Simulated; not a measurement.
# Current across vacuum gaps: Fe(110) / 4.75 Å vacuum / Fe(110) and others

The current across several gaps between the same faces, first Fe(110) / 4.75 Å vacuum / Fe(110).

Program: an electronic-structure code. Level of theory: plane-wave DFT, PBEsol, PAW files, collinear spin; density and current solved under bias between two reservoirs (Landauer), atoms on ideal sites; PAW set soft_1. Results are calculated unless marked as measured.

This is a report of a sequence of runs, with most program output left out.

## (1) The starting structure

The cell holds 24 atoms: 24 Fe. Cell: a = 2.482 Å, b = 2.482 Å, c = 63.342 Å, α = 90.0°, β = 90.0°, γ = 109.5°. It derives from Fe. Regions: left lead, 12 atoms (12 Fe); right lead, 12 atoms (12 Fe). Vacuum lies along c.

## (2) Gap of 4.75 Å

The density is solved on a 8×8 mesh with one point along the slab's normal, since vacuum closes the cell; the transmission takes a finer 18×18 mesh, because tunnelling weighs small parts of the zone. The current is taken at 300 K, and the energy step of 0.036 eV resolves that Fermi function; the density is filled with the wider smearing of 0.1 eV, which the coarser mesh needs. The outer part of each lead acts as a reservoir.

l

File input.yaml:

```yaml
crystal:
  lattice:
    - [1.43325, -2.0269215883, 0.0]
    - [1.43325, 2.0269215883, 0.0]
    - [0.0, 0.0, 63.342274942]
  atoms:
    - { symbol: Fe, position: [0.0, 0.0, 0.1105107135], spin: 3.0 }
    - { symbol: Fe, position: [0.5, 0.5, 0.1425102208], spin: 3.0 }
    - { symbol: Fe, position: [0.0, 0.0, 0.1745097281], spin: 3.0 }
    - { symbol: Fe, position: [0.5, 0.5, 0.2065092354], spin: 3.0 }
    - { symbol: Fe, position: [0.0, 0.0, 0.2385087427], spin: 3.0 }
    - { symbol: Fe, position: [0.5, 0.5, 0.2705082499], spin: 3.0 }
    - { symbol: Fe, position: [0.0, 0.0, 0.3025077572], spin: 3.0 }
    - { symbol: Fe, position: [0.5, 0.5, 0.3345072645], spin: 3.0 }
    - { symbol: Fe, position: [0.0, 0.0, 0.3665067718], spin: 3.0 }
    - { symbol: Fe, position: [0.5, 0.5, 0.3985062791], spin: 3.0 }
    - { symbol: Fe, position: [0.0, 0.0, 0.4305057863], spin: 3.0 }
    - { symbol: Fe, position: [0.5, 0.5, 0.4625052936], spin: 3.0 }
    - { symbol: Fe, position: [0.5, 0.5, 0.5374947064], spin: 3.0 }
    - { symbol: Fe, position: [0.0, 0.0, 0.5694942137], spin: 3.0 }
    - { symbol: Fe, position: [0.5, 0.5, 0.6014937209], spin: 3.0 }
    - { symbol: Fe, position: [0.0, 0.0, 0.6334932282], spin: 3.0 }
    - { symbol: Fe, position: [0.5, 0.5, 0.6654927355], spin: 3.0 }
    - { symbol: Fe, position: [0.0, 0.0, 0.6974922428], spin: 3.0 }
    - { symbol: Fe, position: [0.5, 0.5, 0.7294917501], spin: 3.0 }
    - { symbol: Fe, position: [0.0, 0.0, 0.7614912573], spin: 3.0 }
    - { symbol: Fe, position: [0.5, 0.5, 0.7934907646], spin: 3.0 }
    - { symbol: Fe, position: [0.0, 0.0, 0.8254902719], spin: 3.0 }
    - { symbol: Fe, position: [0.5, 0.5, 0.8574897792], spin: 3.0 }
    - { symbol: Fe, position: [0.0, 0.0, 0.8894892865], spin: 3.0 }
magnetization:
  spin_polarized: true
kpoints:
  mp_grid: { grid: [8, 8, 1] }
hamiltonian:
  xc: pbesol
  pseudopotentials: { kind: paw, paw: { folder: soft_1 }, xc_functional: pbe }
scf:
  occupations: { method: fermi_dirac, width: 0.1 }
  max_iter: 80
output:
  current_voltage:
    leads: [[5, 7], [17, 19]]
    bias: [0.6]
    kmesh: [18, 18]
    de: 0.036
    electrode_ends: [11, 12]
  write_potential: true
  write_density: true
  volumetric_format: npy
  elf: true
```

On the command line:

```
$ dft run input.yaml --threads 4 --pin off --max-ram 15360MiB --backend cpu --events-out ev --progress --plain --runs-dir out
```

Run time: 14 min. Hardware: 4 threads of Intel Xeon 6975P-C (Granite Rapids), shared host; peak memory 6.9 GiB; 51 min of CPU time.

This step gave:

| Property | Result |
| --- | --- |
| free energy | -106767.4874 eV |
| energy at zero smearing | -106767.0425 eV |
| Fermi energy | 12.38 eV |
| magnetization | 56.37 μB |
| absolute magnetization | 58.80 μB |
| conductance at 0 V | 1.17e14 S/m² |
| conductance at 0 V per cell | 0.08800 G₀ |
| current at 0.6 V | 3.03e-6 A |
| voltage drop at 0.6 V | 0.5675 V |
| cell area | 5.810 Å² |
| I/V at the lowest positive bias, per cell | 0.06512 G₀ |

Cell area 5.810 Å². Table of current through one cell by bias:

```csv
bias (V),I (μA),current ampere up (μA),current_ampere down (μA)
0.000,0,0,0
0.600,3.03,2.37,0.662
```

Curves for up to five of the biases; the window between the two Fermi levels is ±V/2. Table of transmission per spin, zone mean, spin up by energy, zero at the mean Fermi level; read off at these points:

```csv
energy (eV),0 V,0.6 V
-0.576,-,0.0684
-0.504,-,0.0703
-0.468,-,0.0766
-0.396,-,0.0858
-0.360,-,0.0842
-0.288,0.0943,0.0872
-0.252,0.0980,0.0893
-0.180,0.0956,0.0956
-0.144,0.0971,0.0954
-0.072,0.102,0.101
-0.036,0.105,0.102
0.000,0.105,0.102
0.036,0.106,0.104
0.072,0.110,0.104
0.144,0.111,0.108
0.180,0.114,0.109
0.252,0.116,0.113
0.288,0.117,0.114
0.360,-,0.118
0.396,-,0.120
0.468,-,0.125
0.504,-,0.125
0.576,-,0.130
```

Curves for up to five of the biases; the window between the two Fermi levels is ±V/2. The transmission per spin, zone mean, spin down by energy, zero at the mean Fermi level; read off at these points:

```csv
energy (eV),0 V,0.6 V
-0.576,-,0.0530
-0.540,-,0.0442
-0.504,-,0.0295
-0.468,-,0.0372
-0.432,-,0.0273
-0.360,-,0.0248
-0.324,-,0.0555
-0.288,0.109,0.0414
-0.252,0.109,0.0447
-0.216,0.0542,0.0405
-0.180,0.0492,0.0381
-0.144,0.0509,0.0325
-0.108,0.0592,0.0301
-0.072,0.0465,0.0356
-0.036,0.0578,0.0421
0.000,0.0667,0.0353
0.036,0.0890,0.0340
0.072,0.0915,0.0241
0.108,0.0714,0.0145
0.144,0.0461,0.0118
0.180,0.0441,0.00910
0.216,0.0415,0.00961
0.252,0.0596,0.0109
0.288,0.0827,0.0226
0.324,-,0.0263
0.360,-,0.0275
0.432,-,0.0267
0.468,-,0.0309
0.504,-,0.0424
0.540,-,0.0604
0.576,-,0.0848
```

Table of open channels of the leads at 0 V, zone mean by energy, zero at the Fermi level:

```csv
energy (eV),channels left up,channels_left down,channels right up,channels_right down
-0.288,1.38,0.929,1.38,0.929
-0.252,1.45,0.796,1.45,0.796
-0.216,1.45,0.698,1.45,0.698
-0.180,1.43,0.698,1.43,0.698
-0.144,1.40,0.660,1.40,0.660
-0.108,1.44,0.586,1.44,0.586
-0.072,1.36,0.586,1.36,0.586
-0.036,1.25,0.549,1.25,0.549
0.000,1.24,0.574,1.24,0.574
0.036,1.19,0.549,1.19,0.549
0.072,1.14,0.519,1.14,0.519
0.108,1.06,0.475,1.06,0.475
0.144,0.948,0.481,0.948,0.481
0.180,0.840,0.506,0.840,0.506
0.216,0.707,0.556,0.707,0.556
0.252,0.719,0.599,0.719,0.599
0.288,0.682,0.580,0.682,0.580
```

The Hartree potential energy less that at 0 V, planar mean, 0.6 V by z:

```csv
z (Å),"Hartree potential energy less that at 0 V, planar mean, 0.6 V (eV)"
0.0,0.00175
2.5,0.147
5.0,0.283
7.5,0.302
10.0,0.301
12.5,0.299
15.0,0.298
17.5,0.289
20.0,0.280
22.5,0.278
25.0,0.280
27.5,0.276
30.0,0.261
32.5,-0.145
35.0,-0.256
37.5,-0.277
40.0,-0.289
42.5,-0.289
45.0,-0.286
47.5,-0.290
50.0,-0.295
52.5,-0.298
55.0,-0.299
57.5,-0.302
60.0,-0.192
62.5,-0.0473
```

Spin density in the ca plane at fractional y = 0.000, with atoms of Fe within 0.2 Å of it.

Values in e/Å³, 5 rows by 16 columns, each cell a mean:
```
0.0 0.0 0.6 1.5 0.0 0.0 0.5 1.6 0.0 0.0 0.4 1.9 0.1 0.0 0.0 0.0
0.0 0.0 0.1 0.1 0.0 0.0 0.0 0.1 0.0 0.0 0.0 0.2 0.0 0.0 0.0 0.0
0.0 0.0 0.0 0.0 0.0 0.0 0.0 0.0 0.0 0.0 0.0 0.0 0.0 0.0 0.0 0.0
0.0 0.0 0.2 0.4 0.0 0.0 0.1 0.4 0.0 0.0 0.1 0.5 0.0 0.0 0.0 0.0
0.0 0.0 0.9 2.2 0.0 0.0 0.7 2.4 0.0 0.0 0.6 2.9 0.1 0.0 0.0 0.0
```
Columns run along c (16.0 Å, from fractional 0.72 to 0.97 of the cell), rows up along a (2.5 Å). Atoms in or near the plane, at fractional coordinates: Fe at (0.76, 0.00), Fe at (0.83, 0.00), Fe at (0.89, 0.00).

Electrostatic potential energy in the ca plane at fractional y = 0.000, with atoms of Fe within 0.2 Å of it. With pseudopotentials it is smooth inside the atoms' cores, unlike the true potential.

Ten even steps from '0' (-44 eV) to '9' (17 eV), each cell a mean:
```
89999961003899999610027999997200179999999999
99999974125899999842258999998522489999999999
99999997668999999986689998999866799999999999
99889999889999899998899998999988999999999999
99989998789999899987889998999887899999999999
99999985347999999863369999998633689999999999
89999962004899999720038999997300279999999999
89999950002899999610017999997100169999999999
```
Columns run along c (16.0 Å, from fractional 0.72 to 0.97 of the cell; values clipped at the 3rd and 97th percentile), rows up along a (2.5 Å). Atoms in or near the plane, at fractional coordinates: Fe at (0.76, 0.00), Fe at (0.83, 0.00), Fe at (0.89, 0.00).

ELF of down spins in the ca plane at fractional y = 0.000, with atoms of Fe within 0.2 Å of it. It is the smooth field of the valence electrons, not physical close to the nuclei.

Ten even steps from '0' (0.00) to '9' (0.89), each cell a mean:
```
25445325973254454148832454552488500000000000
35434412541354344225422543452245200000000000
54334532222453345322224543454222122110000000
54334553334554345543345543455433343210000000
54334542223554345432235543454322233210000000
44334422321354345213313543453133101100000000
35445414762254444137732444452377400000000000
25555326994255554259941455552599600000000000
```
Columns run along c (16.0 Å, from fractional 0.72 to 0.97 of the cell), rows up along a (2.5 Å). Atoms in or near the plane, at fractional coordinates: Fe at (0.76, 0.00), Fe at (0.83, 0.00), Fe at (0.89, 0.00).

I/V at 0.6 V is 0.06512 G0 per cell. The conductance at 0 V is 1.4 times that: the 0 V transmission averaged over ±0.3 eV is 0.086; the step from there to 0.065 is the change of the transmission under bias.

By hand: at 0.6 V the transmission averages 0.0648 per spin between −V/2 and V/2, so I ≈ G0 T V = 7.748×10⁻⁵ S × 0.0648 × 0.6 V = 3.0e-6 A, against 3.0e-6 A from the program's sum.

## (3) The sweep at 6.5 Å, gap width 6.5 A, plane to plane

The gap changes to 6.5 Å.

5

The cell differs from the one that the last finished run ended in (c 63.342 → 65.092 Å).

File input.yaml:

```yaml
crystal:
  lattice:
    - [1.43325, -2.0269215883, 0.0]
    - [1.43325, 2.0269215883, 0.0]
    - [0.0, 0.0, 65.092274942]
  atoms:
    - { symbol: Fe, position: [0.0, 0.0, 0.1075396429], spin: 3.0 }
    - { symbol: Fe, position: [0.5, 0.5, 0.1386788462], spin: 3.0 }
    - { symbol: Fe, position: [0.0, 0.0, 0.1698180496], spin: 3.0 }
    - { symbol: Fe, position: [0.5, 0.5, 0.200957253], spin: 3.0 }
    - { symbol: Fe, position: [0.0, 0.0, 0.2320964564], spin: 3.0 }
    - { symbol: Fe, position: [0.5, 0.5, 0.2632356598], spin: 3.0 }
    - { symbol: Fe, position: [0.0, 0.0, 0.2943748632], spin: 3.0 }
    - { symbol: Fe, position: [0.5, 0.5, 0.3255140666], spin: 3.0 }
    - { symbol: Fe, position: [0.0, 0.0, 0.3566532699], spin: 3.0 }
    - { symbol: Fe, position: [0.5, 0.5, 0.3877924733], spin: 3.0 }
    - { symbol: Fe, position: [0.0, 0.0, 0.4189316767], spin: 3.0 }
    - { symbol: Fe, position: [0.5, 0.5, 0.4500708801], spin: 3.0 }
    - { symbol: Fe, position: [0.5, 0.5, 0.5499291199], spin: 3.0 }
    - { symbol: Fe, position: [0.0, 0.0, 0.5810683233], spin: 3.0 }
    - { symbol: Fe, position: [0.5, 0.5, 0.6122075267], spin: 3.0 }
    - { symbol: Fe, position: [0.0, 0.0, 0.6433467301], spin: 3.0 }
    - { symbol: Fe, position: [0.5, 0.5, 0.6744859334], spin: 3.0 }
    - { symbol: Fe, position: [0.0, 0.0, 0.7056251368], spin: 3.0 }
    - { symbol: Fe, position: [0.5, 0.5, 0.7367643402], spin: 3.0 }
    - { symbol: Fe, position: [0.0, 0.0, 0.7679035436], spin: 3.0 }
    - { symbol: Fe, position: [0.5, 0.5, 0.799042747], spin: 3.0 }
    - { symbol: Fe, position: [0.0, 0.0, 0.8301819504], spin: 3.0 }
    - { symbol: Fe, position: [0.5, 0.5, 0.8613211538], spin: 3.0 }
    - { symbol: Fe, position: [0.0, 0.0, 0.8924603571], spin: 3.0 }
magnetization:
  spin_polarized: true
kpoints:
  mp_grid: { grid: [8, 8, 1] }
hamiltonian:
  xc: pbesol
  pseudopotentials: { kind: paw, paw: { folder: soft_1 }, xc_functional: pbe }
scf:
  occupations: { method: fermi_dirac, width: 0.1 }
  max_iter: 80
output:
  current_voltage:
    leads: [[5, 7], [17, 19]]
    bias: [0.6]
    kmesh: [18, 18]
    de: 0.036
    electrode_ends: [11, 12]
  write_potential: true
  write_density: true
  volumetric_format: npy
```

Wall time 15 min (4 threads); peak memory 5.8 GiB.

Numbers from this step:

```
free energy                               : -106767.4093 eV
energy at zero smearing                   : -106766.9604 eV
Fermi energy                              : 11.92 eV
magnetization                             : 56.35 μB
absolute magnetization                    : 58.77 μB
conductance at 0 V                        : 1.73e13 S/m²
conductance at 0 V per cell               : 0.01300 G₀
current at 0.6 V                          : 3.31e-7 A
voltage drop at 0.6 V                     : 0.5938 V
I/V at the lowest positive bias, per cell : 0.007110 G₀
```

Cell area 5.810 Å². The current through one cell by bias:

```csv
bias (V),I (nA),current ampere up (nA),current_ampere down (nA)
0.000,0,0,0
0.600,331,119,211
```

I/V at 0.6 V is 0.007110 G0 per cell, against 0.06512 at 4.75 Å. The conductance at 0 V is 1.8 times that: the 0 V transmission averaged over ±0.3 eV is 0.014; the step from there to 0.0071 is the change of the transmission under bias.

## (4) The sweep at 3.25 Å, gap width 3.25 A, plane to plane

The electrodes are moved to 3.25 Å; the physical settings stay.

2

The cell differs from the one that the last finished run ended in (c 65.092 → 61.842 Å).

input.yaml, the sections that differ from step 3:

```yaml
crystal:
  lattice:
    - [1.43325, -2.0269215883, 0.0]
    - [1.43325, 2.0269215883, 0.0]
    - [0.0, 0.0, 61.842274942]
  atoms:
    - { symbol: Fe, position: [0.0, 0.0, 0.1131911788], spin: 3.0 }
    - { symbol: Fe, position: [0.5, 0.5, 0.1459668422], spin: 3.0 }
    - { symbol: Fe, position: [0.0, 0.0, 0.1787425056], spin: 3.0 }
    - { symbol: Fe, position: [0.5, 0.5, 0.211518169], spin: 3.0 }
    - { symbol: Fe, position: [0.0, 0.0, 0.2442938325], spin: 3.0 }
    - { symbol: Fe, position: [0.5, 0.5, 0.2770694959], spin: 3.0 }
    - { symbol: Fe, position: [0.0, 0.0, 0.3098451593], spin: 3.0 }
    - { symbol: Fe, position: [0.5, 0.5, 0.3426208227], spin: 3.0 }
    - { symbol: Fe, position: [0.0, 0.0, 0.3753964861], spin: 3.0 }
    - { symbol: Fe, position: [0.5, 0.5, 0.4081721495], spin: 3.0 }
    - { symbol: Fe, position: [0.0, 0.0, 0.4409478129], spin: 3.0 }
    - { symbol: Fe, position: [0.5, 0.5, 0.4737234764], spin: 3.0 }
    - { symbol: Fe, position: [0.5, 0.5, 0.5262765236], spin: 3.0 }
    - { symbol: Fe, position: [0.0, 0.0, 0.5590521871], spin: 3.0 }
    - { symbol: Fe, position: [0.5, 0.5, 0.5918278505], spin: 3.0 }
    - { symbol: Fe, position: [0.0, 0.0, 0.6246035139], spin: 3.0 }
    - { symbol: Fe, position: [0.5, 0.5, 0.6573791773], spin: 3.0 }
    - { symbol: Fe, position: [0.0, 0.0, 0.6901548407], spin: 3.0 }
    - { symbol: Fe, position: [0.5, 0.5, 0.7229305041], spin: 3.0 }
    - { symbol: Fe, position: [0.0, 0.0, 0.7557061675], spin: 3.0 }
    - { symbol: Fe, position: [0.5, 0.5, 0.788481831], spin: 3.0 }
    - { symbol: Fe, position: [0.0, 0.0, 0.8212574944], spin: 3.0 }
    - { symbol: Fe, position: [0.5, 0.5, 0.8540331578], spin: 3.0 }
    - { symbol: Fe, position: [0.0, 0.0, 0.8868088212], spin: 3.0 }
# magnetization, kpoints, hamiltonian, scf, output: as in step 3
```

Run time: 14 min. Hardware: 4 threads; peak memory 5.5 GiB; 47 min of CPU time.

This step gave:

```yaml
free_energy: -106768.0374 eV
energy_at_zero_smearing: -106767.6015 eV
fermi_energy: 12.79 eV
magnetization: 56.48 μB
absolute_magnetization: 58.92 μB
conductance_at_0_v: 3.93e14 S/m²
conductance_at_0_v_per_cell: 0.2949 G₀
current_at_0p6_v: 1.20e-5 A
voltage_drop_at_0p6_v: 0.4976 V
i_v_at_the_lowest_positive_bias_per_cell: 0.2591 G₀
```

Cell area 5.810 Å². Current through one cell against bias:

```csv
bias (V),I (μA),current ampere up (μA),current_ampere down (μA)
0.000,0,0,0
0.600,12.0,9.73,2.32
```

I/V at 0.6 V is 0.2591 G0 per cell, against 0.007110 at 6.5 Å.

By hand for the two widest gaps: β = ln(0.0651/0.00711) / (6.5 − 4.75) Å = 1.27 Å⁻¹, and ħ²β²/8m = 0.9525 eV Å² × β² = 1.53 eV.

## (5) All levels side by side

Times are for 4 threads of Intel Xeon 6975P-C (Granite Rapids), shared host. Results by setting:

```csv
no.,"gap width (A, plane to plane)","I/V at the lowest positive bias, per cell (G₀)",current at 0.6 V (A),time,memory (GiB)
1,3.25,0.2591,1.20e-5,14 min,5.5
2,4.75,0.06512,3.03e-6,14 min,6.9
3,6.5,0.007110,3.31e-7,15 min,5.8
```

The runs together. Transmission per spin at 0 V, zone mean against energy, zero at the Fermi level:

```csv
energy (eV),3.25,4.75,6.5
-0.288,0.364,0.102,0.00533
-0.252,0.351,0.103,0.00650
-0.216,0.332,0.0759,0.00413
-0.180,0.326,0.0724,0.00913
-0.144,0.315,0.0740,0.00768
-0.108,0.306,0.0799,0.00707
-0.072,0.297,0.0741,0.00671
-0.036,0.294,0.0812,0.00667
0.000,0.296,0.0860,0.0156
0.036,0.289,0.0977,0.0160
0.072,0.285,0.101,0.0173
0.108,0.286,0.0912,0.0208
0.144,0.291,0.0787,0.0217
0.180,0.302,0.0788,0.0232
0.216,0.305,0.0778,0.0191
0.252,0.316,0.0879,0.0248
0.288,0.314,0.0997,0.0270
```

## (6) Outcome

```json
{
 "I/V at 0.6 V, gap 3.25 Å": "0.2591 G0 per cell",
 "I/V at 0.6 V, gap 4.75 Å": "0.06512 G0 per cell",
 "I/V at 0.6 V, gap 6.5 Å": "0.007110 G0 per cell",
 "decay constant β over all gaps": "1.11 Å⁻¹",
 "decay constant β between the two widest gaps": "1.27 Å⁻¹",
 "apparent barrier ħ²β²/8m from the widest gaps": "1.53 eV"
}
```

In words: Between the two widest gaps the current (at 0.6 V) falls by a factor of 3.5 per ångström (β = 1.3 Å⁻¹), an apparent barrier of 1.5 eV. The gaps are counted from plane to plane of nuclei. Over all gaps β is 1.1 Å⁻¹, lower, since the current saturates towards contact (0.26 G0 per cell at 3.25 Å). That is far under a work function; overlap of the surface potentials can't be assumed to explain it, and resonant states of the two faces may carry the current. The conductance at 0 V is 1.4 times I/V at 4.75 Å and 1.8 times I/V at 6.5 Å. At 6.5 Å the 0 V transmission averaged over ±0.3 eV is 0.014; the step from there to 0.0071 is the change of the transmission under bias. The decay is taken from the current. At 0.6 V the share of the bias that falls between the cuts in the two leads rises from 83 % at 3.25 Å to 99.0 % at 6.5 Å. On every other k-point the current at 6.5 Å differs by up to 27 % (at 0.6 V), so the mesh isn't converged. One magnetic start was tried, and the two spins conduct in parallel without mixing.

[Logs are printed without paths, hosts, clocks, repeated set-up lines and the standing remarks that a program may print on its own settings, such as how far it seeks lower states.]

[Hosts, paths, dates, database ids (printed as entryN), source tags and the programs' standing remarks are cut or masked in the printed files.]
